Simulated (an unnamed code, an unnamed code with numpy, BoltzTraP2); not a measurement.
# LiTlI2 (invented, CuAu-ordered zincblende type): |S| of holes against n = N_ionised, fitted and tested on a withheld row

System: LiTlI2 (invented, CuAu-ordered zincblende type), 1 Li, 1 Tl and 2 I in the cell, space group P-4m2. Cell as run: a = 4.575, b = 4.575, c = 7.583 Å, angles 90.0, 90.0, 90.0°, 4 atoms. From the study “What limits the mobility in LiTlI2 (invented, CuAu-ordered zincblende type)”.

Method: DFT LDA, scalar-relativistic, plane waves, PAW (unnamed code). Settings shared by all rows: cutoff 420 eV. The relaxation-time mobilities include in-scattering, computed again from the inputs after a first pass without it. The continuum model cannot tell whether a carrier traps itself on a few atoms, as holes do in many halides and oxides. Two models stand side by side: the polaron model dresses the carrier and counts polar modes alone, while the relaxation-time model keeps the bare mass and adds acoustic and impurity scattering, so their mobilities need not agree. Hellwarth's formula also reads low where kT is well under the phonon energy, by about 3kT/2ħω. These are closed-form models on parabolic, isotropic bands, good for trends.

Parabolic valleys; elastic rates added, polar scattering with in-scattering (Rode's ladder).

Results; the value marked ? is withheld:

| n = N_ionised (cm⁻³) | \|S\| of holes (μV/K) |
| --- | --- |
| 1.000e15 | 1101 |
| 1.000e16 | 903 |
| 1.000e17 | 709 |
| 1.000e18 | ? |
| 1.000e19 | 338 |
| 1.000e20 | 155 |

**Question.** Choose a law, fit it, and give the withheld |S| of holes (n = N_ionised = 1.000e18 cm⁻³).

**Law.** For a non-degenerate semiconductor the Seebeck coefficient moves by (k/e) ln 10 = 198 μV/K for each decade of carriers, a straight line in log10 n. Only rows with |S| over 200 μV/K (a picked bound, near the onset of degeneracy) and past any maximum of |S| are used. In symbols, S = c0 + c1 log10 n, with |S| of holes in μV/K.

**Fit.** Least squares on 4 rows: the means are 16.75 for log10 n and 762.75 for the value; the sums about the means are Sxx = 8.75 and Sxy = -1666.25. So c1 = Sxy/Sxx = -190.43 and c0 = 762.75 − c1 × 16.75 = 3952.43.

| n = N_ionised (cm⁻³) | log10 n | computed | fit | computed − fit |
| --- | --- | --- | --- | --- |
| 1.000e15 | 15 | 1101 | 1096.0 | 5.0 |
| 1.000e16 | 16 | 903 | 905.5 | -2.5 |
| 1.000e17 | 17 | 709 | 715.1 | -6.1 |
| 1.000e19 | 19 | 338 | 334.3 | 3.7 |

The slope is -190 μV/K a decade, 96 % of the non-degenerate 198.

**Prediction.** At n = N_ionised = 1.000e18 cm⁻³, log10 n = 18, so the law predicts 524.7 μV/K. The computed value is 523 μV/K, 1.7 below the prediction (0.3 % of it). The row lies between fitted rows, so this is an interpolation. The miss is smaller than the rms residual of the fit, 4.6.

Measured cost of this study's runs, whether or not they are used above (LDA, LiTlI2, 4 atoms), all on 2 threads of Arm Neoverse V2, shared host:

| program | run | k-mesh | cutoff | dense mesh | runs | wall time |
| --- | --- | --- | --- | --- | --- | --- |
| unnamed code | SCF | 4×4×4 | 420 eV | – | 1 | 3.3 s |
| unnamed code | cell relaxation | 4×4×4 | 420 eV | – | 1 | 18 s |
| unnamed code | cell relaxation | 6×6×4 | 420 eV | – | 2 | 20 to 56 s each |
| unnamed code | SCF, dense-mesh levels and bands, from a saved state | 6×6×4 | 420 eV | 12×12×8 | 1 | 48 s |
| unnamed code | SCF and states at listed k-points, from a saved state | 6×6×4 | 420 eV | – | 1 | 70 s |
| BoltzTraP2 | BoltzTraP2 interpolation and integration | – | – | 12×12×8 | 1 | 4.4 s |
| unnamed code | relaxation of atoms and states at listed k-points | 6×6×4 | 420 eV | – | 6 | 23 to 53 s each |
| unnamed code | DFPT phonons | 6×6×4 | 420 eV | – | 1 | 3.9 min |

[Hosts, paths, dates, database ids (printed as entryN), source tags and the programs' standing remarks are cut or masked in the printed files.]
